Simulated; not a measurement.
Some values are withheld and marked by numbers in brackets.

```xyz
7
Lattice="2.553 0.000 0.000 0.000 2.553 0.000 0.000 0.000 28.830" Properties=species:S:1:pos:R:3 subject="How Cu(100) screens a field" method="plane-wave DFT, PBE, built-in PAW (and 1 further level or step)" program="unnamed code" settings_of_one_run="cutoff 420 eV, 20×20×1 k-mesh, Fermi-Dirac occupations, smearing width 0.1 eV, metal Cu, face 100, 7 layers" cost="10 runs, 16 min in all on 4 threads of Arm Neoverse V1, shared host (the runs of this entry)" notes="The program’s warnings: xc potential rough in thin density. The atoms are held at bulk positions with the tabulated experimental lattice constant." work_function="4.55 eV" image_plane_upper_face="[1]" induced_electrons_on_the_upper_face_over_eps_0e="-0.996" equivalent_conductor_thickness_p_eps_0ae="13.9 Å" inner_field_over_outer_field="0.00126"
Cu    0.000    0.000    9.000
Cu    1.276    1.276   10.805
Cu    0.000    0.000   12.610
Cu    1.276    1.276   14.415
Cu    0.000    0.000   16.220
Cu    1.276    1.276   18.025
Cu    0.000    0.000   19.830
```

**Question.** What are the withheld values?

[1] image plane, upper face (Cu(100)): 1.57 Å. The induced charge has its centre 1.57 Å outside the outermost atoms; this is the plane from which a capacitor's gap or an image potential counts.

[Logs are printed without paths, hosts, clocks, repeated set-up lines and the standing remarks that a program may print on its own settings, such as how far it seeks lower states.]

[Hosts, paths, dates, database ids (printed as entryN), source tags and the programs' standing remarks are cut or masked in the printed files.]

[Maps of the electrostatic potential energy from the program leave out the sawtooth potential of an applied field or a dipole correction, so their vacuum need not be flat; planar profiles and work functions include it.]
